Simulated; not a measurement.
Rows from a G0W0 calculation on GeH/GeH (chair multilayer) (G0W0 on PBE, plane waves, PAW; PAW set soft_1; 3×3×1 mesh, 462 empty bands, screening to 50 eV, PAW set soft_1 files), in eV. Spin-orbit coupling is left out.

```
row  k  band   start       Σx  Σc at the solution      Vxc
  A  Γ    c1  -3.859  -10.034              -3.751  -14.318
  B  Γ    v1  -4.805  -15.932               1.874  -13.937
  C  Γ    c2  -3.581   -9.528              -3.788  -13.754
```

**Question.** Work out each quasiparticle level and how far it moved.

The quasiparticle equation reads E = start + Σx + Σc(E) − Vxc.

```
row  E (eV)  shift (eV)
  A  -3.325      +0.534
  B  -4.926      −0.122
  C  -3.143      +0.438
```

Limits: not at the basis limit; coarse mesh for a sheet; no spin-orbit coupling.

The run (G0W0, PBE, GeH, 8 atoms, k-mesh 3×3×1, cutoff 420 eV, 462 empty bands, screening cutoff 50 eV, contour deformation) took 16 s on 4 threads of AMD EPYC 9R45 (Zen 5), shared host.

[Paths, hosts, dates, memory and timing lines, banners, echoed tables and standing remarks are left out of the program output.]

[Logs are printed without paths, hosts, clocks, repeated set-up lines and the standing remarks that a program may print on its own settings, such as how far it seeks lower states.]

[Runs of the session that timed out or met a known fault of the program may be left out.]

[Cells called generated may have been cut or substituted from an entry of the Crystallography Open Database or the Materials Project.]

[Hosts, paths, dates, database ids (printed as entryN), source tags and the programs' standing remarks are cut or masked in the printed files.]
